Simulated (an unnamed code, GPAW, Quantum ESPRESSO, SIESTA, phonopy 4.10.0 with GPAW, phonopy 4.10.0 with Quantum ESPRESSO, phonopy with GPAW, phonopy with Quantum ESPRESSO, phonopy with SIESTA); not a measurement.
**KHf3 (Fm-3m): frozen phonons in the unit cell**

Aim: the zone-centre modes of KHf3 (Fm-3m) from the forces on displaced atoms, in more than one program.

Program: Quantum ESPRESSO 7.5. Level of theory: DFT LDA, scalar-relativistic, plane waves, JTH PAW pseudopotentials (first level). Results are calculated unless marked as measured.

Report form: the programs' logs are mostly left out.

The structure was built from a prototype and need not be the compound's stable phase.

## 1. The starting structure

The structure is cubic, space group Fm-3m (No. 225). The conventional cell has a = 8.110 Å, b = 8.110 Å, c = 8.110 Å, α = 90.00°, β = 90.00°, γ = 90.00°. K has 8 Hf at 3.51 Å nearest. Hf has 8 Hf at 3.51 Å nearest. Nearest to Hf lie 4 Hf at 3.51 Å and 4 K at 3.51 Å. Farther neighbours are not listed.

## 2. A first look

A cheap run with smearing and empty bands tells whether the crystal has a gap, which sets the smearing width and the k meshes later on.

This step: DFT LDA, scalar-relativistic, plane waves, PAW; PAW set soft_1 (unnamed code).

input.yaml reads:

```yaml
crystal:
  lattice:
    - [-4.05490946, 0.0, 4.05490946]
    - [0.0, 4.05490946, 4.05490946]
    - [-4.05490946, 4.05490946, 0.0]
  atoms:
    - { symbol: K, position: [0.0, 0.0, 0.0] }
    - { symbol: Hf, position: [0.5, 0.5, 0.5] }
    - { symbol: Hf, position: [0.75, 0.75, 0.75] }
    - { symbol: Hf, position: [0.25, 0.25, 0.25] }
kpoints:
  mp_grid: { grid: [4, 4, 4] }
hamiltonian:
  xc: lda
  pseudopotentials: { kind: paw, paw: { folder: soft_1 }, xc_functional: pbe }
scf:
  occupations: { method: gaussian, width: 0.1 }
output:
  forces: true
  stress: true
  eigenvalues: true
```

On the command line:

```console
dft run input.yaml --threads 4 --pin off --max-ram 9216MiB --backend cpu --events-out ev --progress --plain --runs-dir out
```

It took 1.1 s on 4 threads of Arm Neoverse V2, shared host; peak memory 0.43 GiB; 3.6 s of CPU time.

Worked out from the results:

* pressure: -13.32 GPa
* volume per atom: 33.34 Å³
* gap on the k-mesh: 0 eV

No gap opens on this mesh, so smearing is kept; the start stands at -13 GPa.

## 3. The level's own cell, Quantum ESPRESSO LDA

A level has its own equilibrium cell, which is sought here; levels that aren't relaxed below take the first one's cell. Plane waves with JTH PAW potentials: the basis doesn't move with the atoms and converges with the cutoff.

This step: DFT LDA, scalar-relativistic, plane waves, JTH PAW pseudopotentials (Quantum ESPRESSO 7.5).

relax.py reads:

```python
import os
import numpy as np
from ase.io import read, write
from ase.calculators.espresso import Espresso, EspressoProfile
from ase.constraints import FixSymmetry
from ase.optimize import BFGS
from ase.filters import FrechetCellFilter

def calculator(label):
    return Espresso(profile=EspressoProfile(command='mpirun -n 4 pw.x -nk 4', pseudo_dir=os.path.abspath('pseudo')), directory=label,
                    pseudopotentials={'K': 'K.upf', 'Hf': 'Hf.upf'}, kpts=(10, 10, 10),
                    input_data=dict(ecutwfc=54.0, ecutrho=270.0, occupations='smearing', smearing='fd', degauss=0.00735, conv_thr=1e-10,
                                    mixing_beta=0.7, electron_maxstep=200, tprnfor=True, tstress=True, disk_io='none'))

atoms = read('POSCAR')
atoms.set_constraint(FixSymmetry(atoms, symprec=1e-3))
atoms.calc = calculator('relax')
opt = BFGS(FrechetCellFilter(atoms), trajectory='relax.traj')
if not opt.run(fmax=0.002, steps=80):
    raise RuntimeError('relaxation not converged')
print('cell', atoms.cell.cellpar().round(4), 'volume per atom', round(atoms.get_volume() / len(atoms), 4))
```

POSCAR reads:

```
K  Hf
 1.0000000000000000
    -4.0549094600000002    0.0000000000000000    4.0549094600000002
     0.0000000000000000    4.0549094600000002    4.0549094600000002
    -4.0549094600000002    4.0549094600000002    0.0000000000000000
 K   Hf 
   1   3
Direct
 -0.0000000000000000  0.0000000000000000 -0.0000000000000000
  0.5000000000000000  0.5000000000000000  0.5000000000000000
  0.7500000000000000  0.7500000000000000  0.7499999999999999
  0.2500000000000000  0.2500000000000000  0.2500000000000000
```

On the command line:

```console
python relax.py
```

Relaxation path:

| step | energy less that of the first step (eV) | volume (Å³) |
| --- | --- | --- |
| 1 | 0.0000 | 133.34 |
| 2 | -0.3056 | 129.53 |
| 3 | -1.5883 | 111.49 |
| 4 | -2.2388 | 95.96 |
| 5 | -2.2823 | 90.63 |
| 6 | -2.2837 | 91.41 |
| 7 | -2.2837 | 91.38 |

| conventional cell, symmetrised | before | after | change |
| --- | --- | --- | --- |
| a (Å) | 8.110 | 7.150 | -11.8 % |
| b (Å) | 8.110 | 7.150 | -11.8 % |
| c (Å) | 8.110 | 7.150 | -11.8 % |
| volume (Å³/atom) | 33.34 | 22.85 | -31.5 % |

The relaxed structure:

```
CELL_PARAMETERS angstrom
-3.57498 0.00000 3.57498
0.00000 3.57498 3.57498
-3.57498 3.57498 0.00000
ATOMIC_POSITIONS crystal
K 0.00000 0.00000 0.00000
Hf 0.50000 0.50000 0.50000
Hf 0.75000 0.75000 0.75000
Hf 0.25000 0.25000 0.25000
```

Numbers from this step:

| Item | Value |
| --- | --- |
| volume per atom | 22.85 Å³ |

The cutoff is raised for this step, since the stress converges more slowly than the forces and a low one would shrink the cell.

## 4. Forces on displaced atoms, Quantum ESPRESSO LDA (own cell)

At the zone centre all cells move alike, so single atoms of the unit cell are moved, by 0.01 Å along the few directions that symmetry leaves unlike.

forces.py reads:

```python
import os
import numpy as np
from ase.io import read, write
from ase.calculators.espresso import Espresso, EspressoProfile
from glob import glob

def calculator(label):
    return Espresso(profile=EspressoProfile(command='mpirun -n 4 pw.x -nk 4', pseudo_dir=os.path.abspath('pseudo')), directory=label,
                    pseudopotentials={'K': 'K.upf', 'Hf': 'Hf.upf'}, kpts=(10, 10, 10),
                    input_data=dict(ecutwfc=40.0, ecutrho=200.0, occupations='smearing', smearing='fd', degauss=0.00735, conv_thr=1e-10,
                                    mixing_beta=0.7, electron_maxstep=200, tprnfor=True, tstress=False, disk_io='none'))

forces = []
for name in sorted(glob('POSCAR-*')):
    atoms = read(name, format='vasp')
    atoms.calc = calculator(name.replace('POSCAR', 'disp'))
    forces.append(atoms.get_forces())
    print(name, 'energy', round(atoms.get_potential_energy(), 6), 'eV  largest force', round(float(abs(forces[-1]).max()), 5), 'eV/A', flush=True)
np.save('forces.npy', np.array(forces))
```

POSCAR reads:

```
K  Hf
 1.0000000000000000
    -3.5749844999999985    0.0000000000000000    3.5749844999999989
     0.0000000000000000    3.5749844999999985    3.5749844999999985
    -3.5749844999999985    3.5749844999999985    0.0000000000000000
 K   Hf 
   1   3
Direct
  0.0000000000000000  0.0000000000000000 -0.0000000000000000
  0.5000000000000000  0.4999999999999999  0.5000000000000001
  0.7500000000000001  0.7500000000000000  0.7500000000000000
  0.2500000000000000  0.2500000000000000  0.2500000000000001
```

displace.py reads:

```python
import phonopy
from phonopy.interface.calculator import read_crystal_structure, write_supercells_with_displacements

cell, info = read_crystal_structure('POSCAR', interface_mode='vasp')
ph = phonopy.Phonopy(cell, supercell_matrix=[1, 1, 1], primitive_matrix='P')
ph.generate_displacements(distance=0.01)
write_supercells_with_displacements('vasp', ph.supercell, ph.supercells_with_displacements)
ph.save('phonopy_disp.yaml')
print(len(ph.supercells_with_displacements), 'displaced supercells of', len(ph.supercell), 'atoms')
```

On the command line:

```console
python displace.py
python forces.py
```

The largest force components lie between 0.018 and 0.035 eV/Å. The forces are taken at 40 Ry, well under the cutoff of the relaxation, so they carry a larger basis error.

## 5. Force constants by phonopy, Quantum ESPRESSO LDA (own cell)

Forces over shifts give the constants, symmetry fills in the rest, and the drift of the forces is removed so that the acoustic modes vanish at Γ.

phonons.py reads:

```python
import numpy as np
import phonopy

ph = phonopy.load('phonopy_disp.yaml', produce_fc=False, is_nac=False)
f = np.load('forces.npy')
ph.forces = f - f.mean(axis=1, keepdims=True)
ph.produce_force_constants()
ph.symmetrize_force_constants()
ph.run_qpoints([[0, 0, 0]])
print('THz', np.round(ph.qpoints.frequencies[0], 3))
ph.set_irreps([0, 0, 0], degeneracy_tolerance=0.05)
ph.show_irreps()
```

On the command line:

```console
python phonons.py
```

Worked out from the results:

| Quantity | Value |
| --- | --- |
| highest optical zone-centre mode (no LO-TO term) | 176.5 cm⁻¹ |
| lowest optical zone-centre mode | 35.96 cm⁻¹ |

No LO-TO term; unit eigenvectors of the mass-weighted matrix. The modes at Γ (shares of kinetic energy by element, %):

| mode | frequency (cm⁻¹) | symmetry | K % | Hf % |
| --- | --- | --- | --- | --- |
| 1 | 0.0 | T1u | 7 | 93 |
| 2 | 0.0 | T1u | 7 | 93 |
| 3 | 0.0 | T1u | 7 | 93 |
| 4 | 36.0 | T2g | 0 | 100 |
| 5 | 36.0 | T2g | 0 | 100 |
| 6 | 36.0 | T2g | 0 | 100 |
| 7 | 104.6 | T1u | 6 | 94 |
| 8 | 104.6 | T1u | 6 | 94 |
| 9 | 104.6 | T1u | 6 | 94 |
| 10 | 176.5 | T1u | 87 | 13 |
| 11 | 176.5 | T1u | 87 | 13 |
| 12 | 176.5 | T1u | 87 | 13 |

Displacements in mode 4 (36.0 cm⁻¹), the largest set to 1:
```
K1   0.00  0.00  0.00
Hf2  0.00  0.00  0.00
Hf3 -0.07  0.23 -1.00
Hf4  0.07 -0.23  1.00
```

Displacements in mode 12 (176.5 cm⁻¹), the largest set to 1:
```
K1   0.00 -0.11  1.00
Hf2  0.00  0.00  0.03
Hf3  0.00  0.01 -0.12
Hf4  0.00  0.01 -0.12
```

The lowest optical mode at Γ lies at 36 cm⁻¹.

## 6. Relaxing the cell, GPAW LDA

A level has its own equilibrium cell, which is sought here; levels that aren't relaxed below take the first one's cell. Plane waves don't move with the atoms and converge with the cutoff; the PAW setups add fixed atomic parts.

This step: DFT LDA, scalar-relativistic, plane waves, GPAW PAW setups (GPAW 26.7.0).

relax.py reads:

```python
import os
import numpy as np
from ase.io import read, write
from gpaw import GPAW, PW, FermiDirac
from ase.constraints import FixSymmetry
from ase.optimize import BFGS
from ase.filters import FrechetCellFilter

def calculator(label):
    return GPAW(mode=PW(650), xc='LDA', kpts={'size': (10, 10, 10), 'gamma': True}, occupations=FermiDirac(0.1),
                convergence={'forces': 1e-4, 'density': 1e-7}, maxiter=200, txt=label + '.txt')

atoms = read('POSCAR')
atoms.set_constraint(FixSymmetry(atoms, symprec=1e-3))
atoms.calc = calculator('relax')
opt = BFGS(FrechetCellFilter(atoms), trajectory='relax.traj')
if not opt.run(fmax=0.002, steps=80):
    raise RuntimeError('relaxation not converged')
print('cell', atoms.cell.cellpar().round(4), 'volume per atom', round(atoms.get_volume() / len(atoms), 4))
```

POSCAR is that of step 4.

On the command line:

```console
mpirun -n 4 gpaw python relax.py
```

Little changed from the start: no atom moved by 0.005 Å and no cell edge by 0.1 %.

Worked out from the results:

| Item | Value |
| --- | --- |
| volume per atom | 22.86 Å³ |

Its volume is 0.1 % above that of the first level. The cutoff is raised for this step, since the stress converges more slowly than the forces and a low one would shrink the cell.

## 7. Forces on displaced atoms, GPAW LDA (own cell)

forces.py reads:

```python
import os
import numpy as np
from ase.io import read, write
from gpaw import GPAW, PW, FermiDirac
from glob import glob
from ase.parallel import parprint, world

def calculator(label):
    return GPAW(mode=PW(500), xc='LDA', kpts={'size': (10, 10, 10), 'gamma': True}, occupations=FermiDirac(0.1),
                convergence={'forces': 1e-4, 'density': 1e-7}, maxiter=200, txt=label + '.txt')

forces = []
for name in sorted(glob('POSCAR-*')):
    atoms = read(name, format='vasp')
    atoms.calc = calculator(name.replace('POSCAR', 'disp'))
    forces.append(atoms.get_forces())
    parprint(name, 'energy', round(atoms.get_potential_energy(), 6), 'eV  largest force', round(float(abs(forces[-1]).max()), 5), 'eV/A', flush=True)
if world.rank == 0:
    np.save('forces.npy', np.array(forces))
```

POSCAR reads:

```
K  Hf
 1.0000000000000000
    -3.5759899999999996    0.0000000000000000    3.5759900000000000
     0.0000000000000000    3.5759899999999991    3.5759900000000000
    -3.5759900000000000    3.5759900000000000    0.0000000000000000
 K   Hf 
   1   3
Direct
  0.0000000000000000  0.0000000000000000 -0.0000000000000000
  0.4999999999999999  0.5000000000000000  0.5000000000000000
  0.7499999999999997  0.7500000000000002  0.7500000000000000
  0.2500000000000000  0.2500000000000000  0.2500000000000000
```

displace.py is that of step 4.

On the command line:

```console
python displace.py
mpirun -n 4 gpaw python forces.py
```

Numbers from this step:

| Item | Value |
| --- | --- |
| net force left over, by displaced cell | 0, 0, 0 eV/Å |

The largest force components lie between 0.019 and 0.035 eV/Å.

## 8. Force constants by phonopy, GPAW LDA (own cell)

phonons.py is that of step 5.

On the command line:

```console
python phonons.py
```

Numbers from this step:

| Item | Value |
| --- | --- |
| highest optical zone-centre mode (no LO-TO term) | 176.4 cm⁻¹ |
| lowest optical zone-centre mode | 37.25 cm⁻¹ |

No LO-TO term; unit eigenvectors of the mass-weighted matrix. Modes at Γ, with each element's share of the kinetic energy:

| mode | frequency (cm⁻¹) | symmetry | K % | Hf % |
| --- | --- | --- | --- | --- |
| 1 | 0.0 | T1u | 7 | 93 |
| 2 | 0.0 | T1u | 7 | 93 |
| 3 | 0.0 | T1u | 7 | 93 |
| 4 | 37.2 | T2g | 0 | 100 |
| 5 | 37.2 | T2g | 0 | 100 |
| 6 | 37.2 | T2g | 0 | 100 |
| 7 | 104.7 | T1u | 6 | 94 |
| 8 | 104.7 | T1u | 6 | 94 |
| 9 | 104.7 | T1u | 6 | 94 |
| 10 | 176.4 | T1u | 87 | 13 |
| 11 | 176.4 | T1u | 87 | 13 |
| 12 | 176.4 | T1u | 87 | 13 |

The highest optical mode goes from 176.5 cm⁻¹ in the first level to 176.4 cm⁻¹, in a cell 0.1 % larger.

## 9. The two compared: Quantum ESPRESSO LDA JTH PAW 40 (own cell) and GPAW LDA 500 (own cell)

Modes are matched by rank at each shared wavevector, so modes of unlike symmetry can be paired where their order differs.

Numbers from this step:

| Quantity | Value |
| --- | --- |
| root-mean-square difference | 0.75 cm⁻¹ |
| largest difference | 1.29 cm⁻¹ |

Mode numbers are those of the first run; the acoustic modes at Γ are left out. Frequencies side by side, by row:

| q (reciprocal lattice) | mode | Quantum ESPRESSO LDA JTH PAW 40 (own cell) (cm⁻¹) | GPAW LDA 500 (own cell) (cm⁻¹) |
| --- | --- | --- | --- |
| 0 0 0 | 4 | 35.96 | 37.25 |
| 0 0 0 | 5 | 35.96 | 37.25 |
| 0 0 0 | 6 | 35.96 | 37.25 |
| 0 0 0 | 7 | 104.6 | 104.7 |
| 0 0 0 | 8 | 104.6 | 104.7 |
| 0 0 0 | 9 | 104.6 | 104.7 |
| 0 0 0 | 10 | 176.5 | 176.4 |
| 0 0 0 | 11 | 176.5 | 176.4 |
| 0 0 0 | 12 | 176.5 | 176.4 |

The largest difference on the solved modes is 1.29 cm⁻¹, 0.73 % of the first level's highest frequency.

## 10. Relaxing the cell, SIESTA LDA SZP

A level has its own equilibrium cell, which is sought here; levels that aren't relaxed below take the first one's cell. Strictly confined atomic orbitals (SZP) keep the basis small; forces then carry an error of the basis and a ripple from the real-space grid.

This step: DFT LDA, numerical atomic orbitals (SZP), PseudoDojo norm-conserving pseudopotentials converted to PSML (SIESTA 5.4.2).

relax.py reads:

```python
import os
import numpy as np
from ase.io import read, write
from ase.units import Rydberg
from ase.calculators.siesta import Siesta
from ase.calculators.siesta.parameters import Species
from ase.constraints import FixSymmetry
from ase.optimize import BFGS
from ase.filters import FrechetCellFilter

def calculator(label):
    return Siesta(label='siesta', directory=label, command='mpirun -n 4 siesta < PREFIX.fdf > PREFIX.out', xc='PW92', basis_set='SZP',
                  energy_shift=0.01 * Rydberg, mesh_cutoff=800 * Rydberg, spin='non-polarized', pseudo_path=os.path.abspath('pseudo'), symlink_pseudos=True,
                  species=[Species(symbol=e, basis_set='SZP', pseudopotential=e + '.psml') for e in ['K', 'Hf']],
                  fdf_arguments={'kgrid.MonkhorstPack': ['10 0 0 0.0', '0 10 0 0.0', '0 0 10 0.0'], 'SCF.DM.Tolerance': 1e-6, 'MaxSCFIterations': 200, 'SCF.MustConverge': True,
                                 'ElectronicTemperature': '0.1 eV', 'SCF.Mixer.Weight': 0.2, 'SCF.Mixer.History': 8, 'Diag.ParallelOverK': True,
                                 'Grid.CellSampling': ['0.5 0.5 0.0', '0.5 0.0 0.5', '0.0 0.5 0.5']})

atoms = read('POSCAR')
atoms.set_constraint(FixSymmetry(atoms, symprec=1e-3))
atoms.calc = calculator('relax')
opt = BFGS(FrechetCellFilter(atoms), trajectory='relax.traj')
if not opt.run(fmax=0.002, steps=80):
    raise RuntimeError('relaxation not converged')
print('cell', atoms.cell.cellpar().round(4), 'volume per atom', round(atoms.get_volume() / len(atoms), 4))
```

POSCAR reads:

```
K  Hf
 1.0000000000000000
    -3.5749844999999985    0.0000000000000000    3.5749844999999989
     0.0000000000000000    3.5749844999999985    3.5749844999999985
    -3.5749844999999985    3.5749844999999985    0.0000000000000000
 K   Hf 
   1   3
Direct
  0.0000000000000000  0.0000000000000000 -0.0000000000000000
  0.5000000000000000  0.4999999999999999  0.5000000000000001
  0.7500000000000001  0.7500000000000000  0.7500000000000000
  0.2500000000000000  0.2500000000000000  0.2500000000000001
```

On the command line:

```console
python relax.py
```

Step by step:

| step | energy less that of the first step (eV) | largest force (eV/Å) | volume (Å³) |
| --- | --- | --- | --- |
| 1 | 0.0000 | 0.0013 | 91.38 |
| 2 | -0.0020 | 0.0012 | 91.60 |
| 3 | -0.0079 | 0.0005 | 93.00 |
| 4 | -0.0079 | 0.0005 | 93.04 |

| conventional cell, symmetrised | before | after | change |
| --- | --- | --- | --- |
| a (Å) | 7.150 | 7.193 | +0.6 % |
| b (Å) | 7.150 | 7.193 | +0.6 % |
| c (Å) | 7.150 | 7.193 | +0.6 % |
| volume (Å³/atom) | 22.85 | 23.26 | +1.8 % |

Final coordinates:

```xyz
4
Lattice="-3.5964 0.0000 3.5964 0.0000 3.5964 3.5964 -3.5964 3.5964 0.0000" Properties=species:S:1:pos:R:3 pbc="T T T"
K     0.0000    0.0000    0.0000
Hf   -3.5964    3.5964    3.5964
Hf   -5.3947    5.3947    5.3947
Hf   -1.7982    1.7982    1.7982
```

Worked out from the results:

- volume per atom: 23.26 Å³

Its volume is 1.8 % above that of the first level.

## 11. Displaced cells, SIESTA LDA SZP (own cell)

forces.py reads:

```python
import os
import numpy as np
from ase.io import read, write
from ase.units import Rydberg
from ase.calculators.siesta import Siesta
from ase.calculators.siesta.parameters import Species
from glob import glob

def calculator(label):
    return Siesta(label='siesta', directory=label, command='mpirun -n 4 siesta < PREFIX.fdf > PREFIX.out', xc='PW92', basis_set='SZP',
                  energy_shift=0.01 * Rydberg, mesh_cutoff=800 * Rydberg, spin='non-polarized', pseudo_path=os.path.abspath('pseudo'), symlink_pseudos=True,
                  species=[Species(symbol=e, basis_set='SZP', pseudopotential=e + '.psml') for e in ['K', 'Hf']],
                  fdf_arguments={'kgrid.MonkhorstPack': ['10 0 0 0.0', '0 10 0 0.0', '0 0 10 0.0'], 'SCF.DM.Tolerance': 1e-6, 'MaxSCFIterations': 200, 'SCF.MustConverge': True,
                                 'ElectronicTemperature': '0.1 eV', 'SCF.Mixer.Weight': 0.2, 'SCF.Mixer.History': 8, 'Diag.ParallelOverK': True,
                                 'Grid.CellSampling': ['0.5 0.5 0.0', '0.5 0.0 0.5', '0.0 0.5 0.5']})

forces = []
for name in sorted(glob('POSCAR-*')):
    atoms = read(name, format='vasp')
    atoms.calc = calculator(name.replace('POSCAR', 'disp'))
    forces.append(atoms.get_forces())
    print(name, 'energy', round(atoms.get_potential_energy(), 6), 'eV  largest force', round(float(abs(forces[-1]).max()), 5), 'eV/A', flush=True)
np.save('forces.npy', np.array(forces))
```

POSCAR reads:

```
K  Hf
 1.0000000000000000
    -3.5964396000000023    0.0000000000000000    3.5964396000000027
     0.0000000000000000    3.5964396000000023    3.5964396000000027
    -3.5964396000000023    3.5964396000000027    0.0000000000000000
 K   Hf 
   1   3
Direct
  0.0000000000000000  0.0000000000000000 -0.0000000000000000
  0.4999999999999999  0.5000000000000001  0.5000000000000000
  0.7499999999999998  0.7500000000000001  0.7500000000000000
  0.2499999999999999  0.2500000000000001  0.2500000000000000
```

displace.py is that of step 7.

On the command line:

```console
python displace.py
python forces.py
```

Worked out from the results:

* net force left over, by displaced cell: 3.00e-5, 0.00111, 2.20e-4 eV/Å

The largest force components lie between 0.024 and 0.044 eV/Å.

(Continued in part 2 of 2.)

[Host names and launcher messages were left out of these logs when they were recorded.]

[Logs are printed without paths, hosts, clocks, repeated set-up lines and the standing remarks that a program may print on its own settings, such as how far it seeks lower states.]

[Hosts, paths, dates, database ids (printed as entryN), source tags and the programs' standing remarks are cut or masked in the printed files.]
